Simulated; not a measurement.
## GaS/GaS (GaSe type bilayer): band gap by G0W0 on PBE

How far does one-shot GW move the PBE gap of GaS/GaS (GaSe type bilayer)?

Method: PBE, then G0W0 on it, plane waves, PAW.

**1. The structure**

The cell holds 8 atoms: 4 Ga and 4 S. Its edges and angles: a = 3.593 Å, b = 3.593 Å, c = 47.900 Å, α = 90.0°, β = 90.0°, γ = 120.0°. Regions: layer 1 (GaS), 4 atoms (2 Ga and 2 S); layer 2 (GaS), 4 atoms (2 Ga and 2 S). Vacuum lies along c.

The structure was relaxed with PBE-D3(BJ). The runs that relaxed it are not among those shown. The Coulomb interaction is cut off across the vacuum.

**2. Bands along the symmetry lines**

The cheap functional maps the bands first; the places of the edges decide which points the dearer methods must see.

This step: DFT, PBE, plane waves, PAW; PAW set soft_1.

Contents of input.yaml:

```yaml
crystal:
  lattice:
    - [3.5934409483, 0.0, 0.0]
    - [-1.7967204741, 3.1120111482, 0.0]
    - [0.0, 0.0, 47.9]
  atoms:
    - { symbol: Ga, position: [0.3333333333, 0.6666666667, 0.4452437401] }
    - { symbol: Ga, position: [0.3333333333, 0.6666666667, 0.3941077785] }
    - { symbol: S, position: [0.6666666667, 0.3333333333, 0.467930262] }
    - { symbol: S, position: [0.6666666667, 0.3333333333, 0.3713226345] }
    - { symbol: Ga, position: [0.6666666667, 0.3333333333, 0.605892803] }
    - { symbol: Ga, position: [0.6666666667, 0.3333333333, 0.554759299] }
    - { symbol: S, position: [0.0, 0.0, 0.6286773655] }
    - { symbol: S, position: [0.0, 0.0, 0.5320610374] }
  periodic: [true, true, false]
kpoints:
  mp_grid: { grid: [6, 6, 1] }
  band_path:
    path:
      - [0, 0, 0]
      - [0.5, 0, 0]
      - [0.3333333333333, 0.3333333333333, 0]
      - [0, 0, 0]
    npoints: 10
hamiltonian:
  xc: pbe
  pseudopotentials: { kind: paw, paw: { folder: soft_1 } }
scf:
  occupations: { method: fermi_dirac, width: 0.02 }
  n_extra_bands: 6
output:
  eigenvalues: true
  write_density: true
  write_potential: true
  elf: true
  volumetric_format: npy
```

Run with:

```bash
$ dft run input.yaml --threads 4 --pin off --max-ram 17510MiB --backend cpu --events-out ev --progress --plain --runs-dir out
```

Numbers of over 12 decimals in the logs are rounded to 6 here.

Log:

```text
scf.n_extra_bands = 6 over 38 filled bands (N_el = 76.0): the run solves 44 bands
Engine: dft, aarch64-unknown-linux-gnu
Pseudopotentials: kind: paw
Pseudopotential: Ga, paw, valence charge 13, recommended cutoff 420 eV (normal), soft_1/Ga.paw
Pseudopotential: S, paw, valence charge 6, recommended cutoff 420 eV (normal), soft_1/S.paw
Functional definition: PBE
  parameter kappa = 0.804
  parameter beta = 0.066725
  exchange = pbe_x(kappa = kappa, mu = beta*pi^2/3)
  correlation = pbe_c(beta = beta)
Crystal: 8 atoms, lattice volume = 535.657 Å³
Basis set: ecut = 420 eV, 10277 PW (Γ)
Bands: 44, of which v1, the nominal top of the filled ones, is band 38 counted from 1 (37 counted from 0)
Symmetry: 6 space group operations
Space group: P3m1 (ITA 156), of the structure as read, at distance tolerance 8.1e-5 Å
k-points: 7 of 36 (time reversal used)
Non-local potential: Ga, projectors of the file, l = 0: 2, l = 1: 2, l = 2: 3, l = 3: 1
Non-local potential: S, projectors of the file, l = 0: 2, l = 1: 2, l = 2: 1
PAW form: soft (Blöchl's): semilocal exchange-correlation on the pseudo side does not see the compensation charge
PAW one-centre angular grid: Ga, 590 points (default); XC on 64 Gauss nodes
PAW one-centre angular grid: S, 110 points (default); XC on 64 Gauss nodes
Initial density: superposition of atomic densities (neutral atoms: chi_scale 0, normalization atom)
Initial wavefunctions: pseudopotential atomic-orbital guess
Functional: x = pbe(κ = 0.804, μ = 0.219515), c = pbe(β = 0.066725)
SCF iter   1: F=—  HF=-18746.399387 eV  |F-HF|=—  |Δ(HF+E_count)|=         —  Δρ=2.50e-2  dr2=3.81e0  ethr=3.10e-3  ⟨swp⟩=12.6  Hψ=1829  notcnv=0
preconditioner: auto → Resta (q_TF=auto, 1.970 Å⁻¹)  ε∞=2.1  [insulator: Δε(μ)=2.344 eV  Ē_g=13.324 eV  σ=0.020 eV  W_gap=1.00  n_scr=30 (ndim 8)  ℏωp=14.0 eV  f_vac=0.666  D(μ)=0.00/eV (n_scr^D=0)  ε∞_Penn≈2.1  vacuum switching on, ρ_ref=1.3e-2 e/Å³]
SCF iter   2: F=—  HF=-18745.589114 eV  |F-HF|=—  |Δ(HF+E_count)|=   8.10e-1  Δρ=1.31e-2  dr2=7.37e-1  ethr=3.10e-3  ⟨swp⟩=5.0  Hψ=818  notcnv=0  defer=14
SCF iter   3: F=—  HF=-18745.535835 eV  |F-HF|=—  |Δ(HF+E_count)|=   5.33e-2  Δρ=5.74e-3  dr2=1.59e-1  ethr=9.70e-4  ⟨swp⟩=4.6  Hψ=708  notcnv=0  defer=14
SCF iter   4: F=—  HF=-18745.527800 eV  |F-HF|=—  |Δ(HF+E_count)|=   8.04e-3  Δρ=1.59e-3  dr2=9.11e-3  ethr=2.09e-4  ⟨swp⟩=3.6  Hψ=707  notcnv=0  defer=14
SCF iter   5: F=—  HF=-18745.528883 eV  |F-HF|=—  |Δ(HF+E_count)|=   1.08e-3  Δρ=4.74e-4  dr2=3.92e-3  ethr=1.20e-5  ⟨swp⟩=3.0  Hψ=782  notcnv=0  defer=14
SCF iter   6: F=—  HF=-18745.528145 eV  |F-HF|=—  |Δ(HF+E_count)|=   7.38e-4  Δρ=2.08e-4  dr2=5.56e-4  ethr=5.16e-6  ⟨swp⟩=2.4  Hψ=591  notcnv=0  defer=14
SCF iter   7: F=—  HF=-18745.528185 eV  |F-HF|=—  |Δ(HF+E_count)|=   3.97e-5  Δρ=1.05e-4  dr2=9.32e-5  ethr=7.32e-7  ⟨swp⟩=3.4  Hψ=601  notcnv=0  defer=14
SCF iter   8: F=—  HF=-18745.528334 eV  |F-HF|=—  |Δ(HF+E_count)|=   1.49e-4  Δρ=3.63e-5  dr2=1.35e-5  ethr=1.23e-7  ⟨swp⟩=2.7  Hψ=622  notcnv=0  defer=14
SCF iter   9: F=—  HF=-18745.528347 eV  |F-HF|=—  |Δ(HF+E_count)|=   1.32e-5  Δρ=2.64e-5  dr2=4.11e-5  ethr=1.78e-8  ⟨swp⟩=2.9  Hψ=694  notcnv=0  defer=14  recentre
SCF iter  10: F=—  HF=-18745.528342 eV  |F-HF|=—  |Δ(HF+E_count)|=   4.48e-6  Δρ=4.61e-6  dr2=2.08e-7  ethr=1.78e-8  ⟨swp⟩=2.4  Hψ=374  notcnv=0  defer=14
SCF iter  11: F=-18745.528343 eV  HF=-18745.528343 eV  |F-HF|=2.08e-8  |Δ(HF+E_count)|=   2.14e-7  Δρ=2.22e-6  dr2=2.94e-8  ethr=1.32e-10  ⟨swp⟩=15.7  Hψ=1469  notcnv=0
SCF 1 converged in 11 iterations: F = -18745.528343 eV  dr2 = 2.94e-8
  greatest PAW one-centre occupation: 0.995 electrons in one spin orbital (limit 2), on the Ga atom at site 4 (counted from 0), in its partial waves of l = 2
NSCF: frozen V_eff on 31 k-points
WARN: The output density's exchange-correlation potential varies sharply where the density is thin. Do not read a vacuum level from v_tot or v_xc, or from such a field of the output density. On a cell that repeats whose density bears no net charge and no dipole along the vacuum's axis use v_es (v_loc + v_h of the components); under efield.dipole_correction with no amplitude use v_es + v_field, which holds any externa [...]
SCF converged after 11 iterations
Free energy (F): -18745.528343 eV
Harris-Foulkes:  -18745.528343 eV  (|F-HF|=2.08e-8)
Internal energy: -18745.528343 eV  (E = F + TS)
E sigma→0 (E₀):  -18745.528343 eV
Fermi energy:    -4.910259 eV
--- Per-component energies (eV) ---
  E_band       = -1219.088473
  E_kinetic    = 867.845075
  E_local      = -340301.543326  (includes V_loc(G=0)·N_el)
  E_nonlocal   = -233.490263
  E_hartree    = 170333.939380
  E_xc         = -607.605172
  E_vxc        = -552.844183  (∫ρ·V_xc dr)
  E_paw        = -10400.398899  (= ΣΔE_a)
  E_vpaw       = -1666.962320  (= ΣTr[D̂ρ^β])
  E_aug_tail   = -0.000846  (compensation charges beyond the density's cutoff)
  E_ewald      = 161595.725708
  E_smearing   = -0.000000  (= −TS)
  E_closure    = 0.000000  (closes the sum)
  Σ components = -18745.528343   (vs F -18745.528343, Δ=0.00e0)
--- Band table (eV; the first three rows and the last of 7) ---
  k-point 0: bands = [... 34 lower, -6.9853, -6.9853, -6.6817, -5.9587, -3.7870, -3.4097, -2.6595, -2.5853, ... 2 higher]
  k-point 1: bands = [... 34 lower, -7.3772, -7.3244, -6.4452, -5.9874, -2.7804, -2.6629, -2.3795, -2.3100, ... 2 higher]
  k-point 2: bands = [... 34 lower, -7.9634, -7.8925, -6.7738, -6.6392, -3.6158, -3.3994, -3.1040, -2.9719, ... 2 higher]
  k-point 6: bands = [... 34 lower, -7.9208, -7.8506, -7.6234, -7.5291, -3.5627, -3.5064, -2.3891, -2.3827, ... 2 higher]
```

Elapsed: 28 s, on 4 threads of Arm Neoverse N1, shared host; peak memory 1.1 GiB.

This step gave:

```yaml
filled_bands: 38
gap: 2.073 eV
valence_top_at: k = (0.100, 0.000, 0.000)
conduction_bottom_at: M
least_direct_gap: 2.172 eV
cell_height: 47.90 Å
thickness_between_outer_atoms: 12.33 Å
ionisation_potential_top_face: 5.924 eV
electron_affinity_top_face: 3.850 eV
```

The gap is indirect, with the least direct gap 0.10 eV higher.

Electronic bands along the path, in eV, zero at the top of the highest nominally filled band:

```
  point  band 35  band 36  band 37  band 38  band 39  band 40  band 41  band 42
      Γ    -1.05    -1.05    -0.75    -0.03     2.14     2.52     3.27     3.35
halfway    -1.76    -1.69    -0.55    -0.29     2.81     2.96     3.18     3.28
      M    -2.21    -2.12    -1.57    -1.45     2.07     2.17     2.45     2.57
halfway    -2.13    -1.95    -1.52    -1.48     2.60     2.65     3.10     3.27
      K    -1.99    -1.92    -1.69    -1.60     2.37     2.42     3.54     3.55
halfway    -2.30    -2.17    -0.56    -0.41     3.37     3.44     3.59     3.71
      Γ    -1.05    -1.05    -0.75    -0.03     2.14     2.52     3.27     3.35
```

Valence density in the ca plane at fractional y = 0.333, with atoms of S and Ga within 0.2 Å of it. It is the smooth field of the valence electrons, not physical close to the nuclei.

Ten even steps from '0' (0.0 e/Å³) to '9' (1.1 e/Å³), each cell a mean:
```
00000000000000000013565311000013465310000122
00000000000000000037999520000014899841000014
00000000000000000149628621000025945961000029
00000000000000000149869620000025977951000017
00000000000000000025897421000013688620000113
00000000000000000001333211000112333210000122
00000000000000000000111211101112111000001233
00000000000000000000011221111122110000001233
00000000000000000001122211000112221100001223
```
Columns run along c (16.0 Å, from fractional 0.22 to 0.55 of the cell), rows up along a (3.6 Å). Atoms in or near the plane, at fractional coordinates: S at (0.47, 0.67), S at (0.37, 0.67).

ELF in the ca plane at fractional y = 0.333, with atoms of S and Ga within 0.2 Å of it. It is the smooth field of the valence electrons, not physical close to the nuclei.

Ten even steps from '0' (0.00) to '9' (0.93), each cell a mean:
```
00000000000000013688888742111236888873002454
00000000000000136899758852000257866997100122
00000000000000247999204762000257501898200111
00000000000000147999416862000258723898200112
00000000000000125799888852100247888985001232
00000000000000002467777532222234677751014565
00000000000000000011233222454322232100046777
00000000000000000000112222455322221000047777
00000000000000000134555322343223455420026777
```
Columns run along c (16.0 Å, from fractional 0.22 to 0.55 of the cell), rows up along a (3.6 Å). Atoms in or near the plane, at fractional coordinates: S at (0.47, 0.67), S at (0.37, 0.67).

**3. G0W0 on the 6×6×1 mesh**

G0W0 replaces the xc potential by the self-energy, built once from these orbitals. Only a window of levels is corrected, while the sums run over the empty bands that the input names. This step takes PAW set soft_1 files.

This step: G0W0 on PBE, plane waves, PAW; PAW set soft_1.

input.yaml, the sections that differ from step 2:

```yaml
kpoints:
  mp_grid: { grid: [6, 6, 1] }
scf:
  occupations: { method: fixed }
  convergence: { dr2_threshold: 1.0e-10 }
gw:
  n_empty_bands: 496
  ecut_chi: 55.0
  qp_bands: [v2, c2]
  qp_kpoints: band_edges
  screening: { model: contour_deformation }
# crystal, hamiltonian: as in step 2
# output: removed
```

Log:

```text
[...]
Crystal: 8 atoms, lattice volume = 535.657 Å³
Basis set: ecut = 420 eV, 10277 PW (Γ)
Bands: 46, of which v1, the nominal top of the filled ones, is band 38 counted from 1 (37 counted from 0)
Symmetry: 6 space group operations
[...]
k-points: 7 of 36 (time reversal used)
[...]
SCF iter   1: F=—  HF=-18746.395135 eV  |F-HF|=—  |Δ(HF+E_count)|=         —  Δρ=2.49e-2  dr2=3.77e0  ethr=3.10e-3  ⟨swp⟩=6.9  Hψ=1458  notcnv=0  defer=40
[...]
SCF iter  15: F=-18745.528343 eV  HF=-18745.528343 eV  |F-HF|=3.78e-10  |Δ(HF+E_count)|=  1.35e-10  Δρ=5.70e-8  dr2=4.54e-11  ethr=1.00e-12  ⟨swp⟩=20.4  Hψ=1796  notcnv=0
SCF 1 converged in 15 iterations: F = -18745.528343 eV  dr2 = 4.54e-11
[...]
NSCF: frozen V_eff on 7 k-points
G₀W₀ screening: q 1/7
[... further progress lines ...]
SCF converged after 15 iterations
Free energy (F): -18745.528343 eV
[...]
Internal energy: -18745.528343 eV  (E = F + TS)
E sigma→0 (E₀):  -18745.528343 eV
Fermi energy:    -5.958813 eV
[...]
--- Band table (eV; the first three rows and the last of 7) ---
  k-point 0: bands = [... 34 lower, -6.9854, -6.9854, -6.6818, -5.9588, -3.7870, -3.4098, -2.6596, -2.5853, ... 4 higher]
  k-point 1: bands = [... 34 lower, -7.3772, -7.3245, -6.4452, -5.9875, -2.7804, -2.6629, -2.3796, -2.3100, ... 4 higher]
  k-point 2: bands = [... 34 lower, -7.9634, -7.8926, -6.7739, -6.6393, -3.6159, -3.3995, -3.1041, -2.9720, ... 4 higher]
  k-point 6: bands = [... 34 lower, -7.9209, -7.8506, -7.6236, -7.5291, -3.5627, -3.5065, -2.3891, -2.3828, ... 4 higher]
  ° read free of the cell's end (the report's vacuum.weakly_bound_levels)
--- G₀W₀: contour deformation, 6 samples at zero and on the imaginary axis and 2 off it, 36 q-points, 496 empty bands' worth ---
  eigenvalues of the whole cell's RPA ε∞ on this k-mesh (on a slab, of 1 + 4πα/V) = 1.2578, 2.9203, 2.9203; static W/v taken at q = 0 is 0.475719
  gw.qp_kpoints: band_edges: 6 of 7 stored k-points solved, in 1 pass; an edge of the gap read off the rows below is read off those points alone
    valence top: of the k-points left out ik 5 came nearest to being solved in a further pass, in band 38 (counted from 1, as in the quasiparticle table): it holds the edge there only if its correction is more favourable than any solved in that band by at least 1.156 eV; those differ by 0.152 eV
    conduction bottom: of the k-points left out ik 5 came nearest to being solved in a further pass, in band 39 (counted from 1, as in the quasiparticle table): it holds the edge there only if its correction is more favourable than any solved in that band by at least 0.565 eV; those differ by 0.564 eV
    ik  band        ε_KS         Σx   Σc(E_QP)       V_xc       Z   E_QP_lin       E_QP  E_QP is
     0    37     -6.6818   -16.3413     1.8096   -13.9172  0.7592    -7.3031    -7.2963  root
     0    38     -5.9588   -16.8389     1.5965   -14.7832  0.7656    -6.4210    -6.4181  root
     0    39     -3.7870   -10.2695    -3.3799   -14.5068  0.7881    -2.9202    -2.9297  root
     0    40     -3.4098   -10.4663    -3.4511   -14.8450  0.7825    -2.4698    -2.4823  root
     1    37     -6.4452   -16.5698     1.7809   -14.2121  0.7622    -7.0273    -7.0220  root
     1    38     -5.9875   -17.1330     1.6961   -14.9581  0.7647    -6.4695    -6.4663  root
     1    39     -2.7804   -10.5680    -3.5988   -15.1500  0.7763    -1.7813    -1.7972  root
     1    40     -2.6629   -10.3523    -3.6392   -14.9878  0.7753    -1.6495    -1.6667  root
     2    37     -6.7739   -16.6579     1.8177   -14.2751  0.7604    -7.3444    -7.3390  root
     2    38     -6.6393   -16.7375     1.7696   -14.4284  0.7621    -7.1834    -7.1788  root
     2    39     -3.6159    -7.6430    -3.3991   -11.5683  0.7917    -3.0859    -3.0897  root
     2    40     -3.3995    -8.0087    -3.4165   -12.0164  0.7873    -2.8031    -2.8082  root
     3    37     -7.5018   -16.0920     1.9180   -13.5445  0.7560    -8.1392    -8.1313  root
     3    38     -7.3851   -16.1065     1.8693   -13.6260  0.7582    -8.0036    -7.9963  root
     3    39     -3.8572    -8.2910    -3.2678   -12.0626  0.7900    -3.3501    -3.3534  root
     3    40     -3.7629    -8.6175    -3.2806   -12.4995  0.7886    -3.1567    -3.1615  root
     4    37     -6.4868   -16.8218     1.7826   -14.4902  0.7624    -7.0407    -7.0359  root
     4    38     -6.3429   -17.0921     1.7841   -14.7960  0.7627    -6.8589    -6.8549  root
     4    39     -2.5570    -8.1644    -3.5667   -12.3645  0.7801    -1.9167    -1.9236  root
     4    40     -2.4878    -8.3010    -3.5889   -12.5429  0.7779    -1.8272    -1.8349  root
     6    37     -7.6236   -15.8717     1.8044   -13.4309  0.7625    -8.2674    -8.2599  root
     6    38     -7.5291   -16.4498     1.9527   -13.8951  0.7587    -8.1378    -8.1311  root
     6    39     -3.5627    -7.3657    -3.2705   -11.0550  0.7885    -3.1414    -3.1439  root
     6    40     -3.5065    -7.4342    -3.2758   -11.1301  0.7877    -3.0839    -3.0864  root
```

Elapsed: 19 min, on 4 threads; peak memory 6.9 GiB.

This step gave:

```
bands summed                                 : 534
plane waves in the screening matrix          : 489
q-points in the mesh                         : 36
G0W0 gap on the mesh                         : 3.065 eV
k of the valence top                         : 0, 0, 0
k of the conduction bottom                   : 0, -0.5, 0
starting gap on the mesh                     : 2.102 eV
Z at the valence top                         : 0.7656
Z at the conduction bottom                   : 0.7900
least direct G0W0 gap on the computed points : 3.488 eV
```

The gap on the mesh goes from 2.10 eV to 3.06 eV, a correction of +0.96 eV. Between the two edge states, bare exchange in place of the xc potential would open the gap by 5.83 eV, and correlation takes back 4.86 eV. The start differs from the 2.07 eV found before because this mesh misses an edge.

Limits: finite bands, cutoff and mesh; coarse mesh for a sheet; no spin-orbit coupling. v1 is the top filled band, c1 the lowest empty one. The levels before and after the correction (eV, zero at the valence-band top of each column):

```
           conduction bottom  valence top
Kohn-Sham               2.10         0.00
     G0W0               3.06         0.00
```

```
                   level  occupation  energy (eV)
Kohn-Sham           Γ v2           2       -0.723
Kohn-Sham           Γ v1           2        0.000
Kohn-Sham           Γ c1           0        2.172
Kohn-Sham           Γ c2           0        2.549
Kohn-Sham  (0 -0.5 0) v2           2       -1.543
Kohn-Sham  (0 -0.5 0) v1           2       -1.426
Kohn-Sham  (0 -0.5 0) c1           0        2.102
Kohn-Sham  (0 -0.5 0) c2           0        2.196
     G0W0           Γ v2           2       -0.878
     G0W0           Γ v1           2        0.000
     G0W0           Γ c1           0        3.488
     G0W0           Γ c2           0        3.936
     G0W0  (0 -0.5 0) v2           2       -1.713
     G0W0  (0 -0.5 0) v1           2       -1.578
     G0W0  (0 -0.5 0) c1           0        3.065
     G0W0  (0 -0.5 0) c2           0        3.257
```

[end of part 1 of 2]

[Paths, hosts, dates, memory and timing lines, banners, echoed tables and standing remarks are left out of the program output.]

[Logs are printed without paths, hosts, clocks, repeated set-up lines and the standing remarks that a program may print on its own settings, such as how far it seeks lower states.]

[Runs of the session that timed out or met a known fault of the program may be left out.]

[Cells called generated may have been cut or substituted from an entry of the Crystallography Open Database or the Materials Project.]

[Hosts, paths, dates, database ids (printed as entryN), source tags and the programs' standing remarks are cut or masked in the printed files.]
